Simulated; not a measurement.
# Simulated STM of Ir(310), part 4 of 4

Wanted: filled- and empty-state images of Ir(310).

Plane-wave DFT, PBE, built-in PAW (the session's first sound run).

So far, work function, upper face (eV): step 2 (relaxing the slab, PBE) 5.14; step 3 (band densities for the images, PBE) 5.16; step 4 (another functional: hamiltonian.xc = "r2scan") 5.20; step 5 (another functional: hamiltonian.xc = "lda") 5.51.

### Step 7. The same run with other settings

Level of this step: plane-wave DFT, PBE, built-in PAW; Tersoff-Hamann images.

Another changed input: it repeats the earlier run that gave the images with efield.dipole_correction from true to false and efield.amplitude to -0.05; its output block differs too.

File input.yaml:

```yaml
crystal:
  lattice:
    - [3.84, 0.0, 0.0]
    - [0.0, 6.07157311, 0.0]
    - [0.0, 0.0, 25.5002023505]
  atoms:
    - { symbol: Ir, position: [0.5, 0.9, 0.3333306882] }
    - { symbol: Ir, position: [0.0, 0.2, 0.3571405899] }
    - { symbol: Ir, position: [0.5, 0.5, 0.3809504916] }
    - { symbol: Ir, position: [0.0, 0.8, 0.4047603933] }
    - { symbol: Ir, position: [0.5, 0.1, 0.428570295] }
    - { symbol: Ir, position: [0.0, 0.402203779, 0.4509075616] }
    - { symbol: Ir, position: [0.5, 0.6972750135, 0.4765140169] }
    - { symbol: Ir, position: [0.0, -0.0021332506, 0.5004430112] }
    - { symbol: Ir, position: [0.5, 0.2969399045, 0.5237358535] }
    - { symbol: Ir, position: [0.0, 0.5909394169, 0.5488324566] }
    - { symbol: Ir, position: [0.5, 0.891631393, 0.57190136] }
    - { symbol: Ir, position: [0.0, 0.1986791596, 0.5982183391] }
    - { symbol: Ir, position: [0.5, 0.497148916, 0.6201913646] }
    - { symbol: Ir, position: [0.0, 0.8005872514, 0.6409416172] }
    - { symbol: Ir, position: [0.5, 0.0940033275, 0.662558411] }
kpoints:
  mp_grid: { grid: [16, 10, 1] }
hamiltonian:
  xc: pbe
scf:
  occupations: { method: fermi_dirac, width: 0.05 }
  convergence: { dr2_threshold: 1.0e-09 }
  n_extra_bands: 30
efield:
  axis: 3
  dipole_correction: false
  ramp_position: 0.97
  ramp_width: 0.06
  amplitude: -0.05
output:
  band_densities: [{ e_range: [-0.4, 0] }, { e_range: [0, 0.4] }]
  write_potential: true
  write_density: true
  volumetric_format: npy
```

Launch:

```bash
dft run input.yaml --threads 4 --pin off --max-ram 12288MiB --backend cpu --events-out ev --progress --plain --runs-dir out
```

Numbers of over 12 decimals in the logs are rounded to 6 here.

What it wrote:

```text
[...]
Crystal: 15 atoms, lattice volume = 594.533 Å³
Basis set: ecut = 420 eV, 11601 PW (Γ)
Bands: 158, of which v1, the nominal top of the filled ones, is band 128 counted from 1 (127 counted from 0)
Symmetry: 2 space group operations
[...]
k-points: 54 of 160 (time reversal used)
[...]
SCF iter   1: F=—  HF=-179020.910619 eV  |F-HF|=—  |Δ(HF+E_count)|=         —  Δρ=1.39e-2  dr2=2.26e1  ethr=1.77e-3  p=-0.008 e·Å  V_vac-E_F(+/−)=4.20/5.36 eV  ⟨swp⟩=7.3  Hψ=34069  notcnv=0  defer=444
[...]
SCF iter  11: F=-179020.645195 eV  HF=-179020.645195 eV  |F-HF|=2.74e-9  |Δ(HF+E_count)|=   1.95e-8  Δρ=2.63e-7  dr2=6.64e-10  ethr=1.00e-12  p=-0.136 e·Å  V_vac-E_F(+/−)=4.56/5.64 eV  ⟨swp⟩=16.9  Hψ=31836  notcnv=0
SCF 1 converged in 11 iterations: F = -179020.645195 eV  dr2 = 6.64e-10
[...]
SCF converged after 11 iterations
Free energy (F): -179020.645195 eV
[...]
Internal energy: -179020.501530 eV  (E = F + TS)
E sigma→0 (E₀):  -179020.573362 eV
Entropy (-TS):   -0.143666 eV (-9.578 meV/atom)
Fermi energy:    5.860052 eV
Dipole field:    D = -0.041381 V/Å  (p = -0.135962 e·Å, saw-weighted)
Work function:   not extracted (applied field tilts the vacuum); planar V_es + V_field profile in the machine report
[...]
--- Band table (eV; the first three rows and the last of 54) ---
  k-point 0: bands = [... 124 lower, 5.6194, 5.6487, 5.7921, 5.9705, 6.0215, 6.0952, 6.2326, 6.2545, ... 26 higher]
  k-point 1: bands = [... 124 lower, 5.7045, 5.7444, 5.8532, 5.9922, 6.0520, 6.0784, 6.1694, 6.3496, ... 26 higher]
  k-point 2: bands = [... 124 lower, 5.7125, 5.8464, 5.8616, 5.9494, 6.0912, 6.2026, 6.2052, 6.2675, ... 26 higher]
  k-point 53: bands = [... 124 lower, 5.4829, 5.6550, 5.6687, 5.7299, 5.8769, 6.1500, 6.2806, 6.4766, ... 26 higher]
--- Band densities, each state counted as filled ---
  window                                       electrons  max residual (eV)  cut levels
  e_range: [-0.4, 0]                            7.300000             3.7e-6           0
  e_range: [0, 0.4]                             7.262500             4.9e-5           0
```

Wall time 5.4 min (4 threads of Arm Neoverse V1, shared host); peak memory 5.6 GiB.

```
                                      quantity  this run  earlier run  difference
                 dipole along the normal (e·Å)   -0.1360    -0.006974       -0.13
                decay constant at -0.4 V (Å⁻¹)     1.220        1.254      -0.034
corrugation at -0.4 V, setpoint from 2.5 Å (Å)     1.383        1.366       0.017
                decay constant at +0.4 V (Å⁻¹)     1.178        1.214      -0.036
corrugation at +0.4 V, setpoint from 2.5 Å (Å)     1.163        1.147       0.016
```

The applied field differs between the two, so the dipoles differ in any case.

With the dipole correction off, the periodic images add a field of their own to the typed one.

Besides the dipole, what moves beyond 0.01 in its unit (for the dipole 0.5 % and 5e-5 e·Å, for corrugations under 0.1 Å a tenth of their size): decay constant at +0.4 V (-0.0356 Å⁻¹), decay constant at -0.4 V (-0.0338 Å⁻¹), corrugation at -0.4 V, setpoint from 2.5 Å (+0.0165 Å) and corrugation at +0.4 V, setpoint from 2.5 Å (+0.0161 Å).

These numbers are not those of the isolated slab.

### Step 8. What came out

| Property | Result |
| --- | --- |
| work function | 5.16 eV |
| filled states, sample bias -0.05 V, setpoint the mean density at 2.5 Å | corrugation 1.3 Å, highest over Ir |
| filled states, sample bias -0.05 V, setpoint the mean density at 4 Å | corrugation 0.69 Å, highest over Ir |
| filled states, sample bias -0.4 V, setpoint the mean density at 2.5 Å | corrugation 1.4 Å, highest over Ir |
| filled states, sample bias -0.4 V, setpoint the mean density at 4 Å | corrugation 0.74 Å, highest over Ir |
| filled states, sample bias -1.2 V, setpoint the mean density at 2.5 Å | corrugation 1.1 Å, highest over Ir |
| filled states, sample bias -1.2 V, setpoint the mean density at 4 Å | corrugation 0.64 Å, highest over Ir |
| empty states, sample bias +0.05 V, setpoint the mean density at 2.5 Å | corrugation 1.0 Å, highest over Ir |
| empty states, sample bias +0.05 V, setpoint the mean density at 4 Å | corrugation 0.50 Å, highest over Ir |
| empty states, sample bias +0.4 V, setpoint the mean density at 2.5 Å | corrugation 1.1 Å, highest over Ir |
| empty states, sample bias +0.4 V, setpoint the mean density at 4 Å | corrugation 0.65 Å, highest over Ir |
| empty states, sample bias +1.2 V, setpoint the mean density at 2.5 Å | corrugation 1.2 Å, highest over Ir |
| empty states, sample bias +1.2 V, setpoint the mean density at 4 Å | corrugation 0.69 Å, highest over Ir |

What this shows: The bright spots lie over Ir in the filled states and over Ir in the empty states, with corrugations from 0.50 to 1.4 Å. Between 3 and 5 Å the density falls as exp(−2κz) with κ from 1.16 to 1.29 Å⁻¹, so the current drops by a factor of 10 to 13 per ångström. On this stepped face the corrugation is mostly the profile of the step. Windows of 0.1 eV or less hold few states of the mesh, so their images are sensitive to sampling. The Tersoff-Hamann model takes an s-wave tip and leaves out forces between tip and sample. Images nearer than 3 Å are at the edge of what it can describe. The in-plane cell was held at the value typed in, not relaxed. Spin-orbit coupling is left out, which matters for the bands of elements this heavy.

[Logs are printed without paths, hosts, clocks, repeated set-up lines and the standing remarks that a program may print on its own settings, such as how far it seeks lower states.]

[Hosts, paths, dates, database ids (printed as entryN), source tags and the programs' standing remarks are cut or masked in the printed files.]
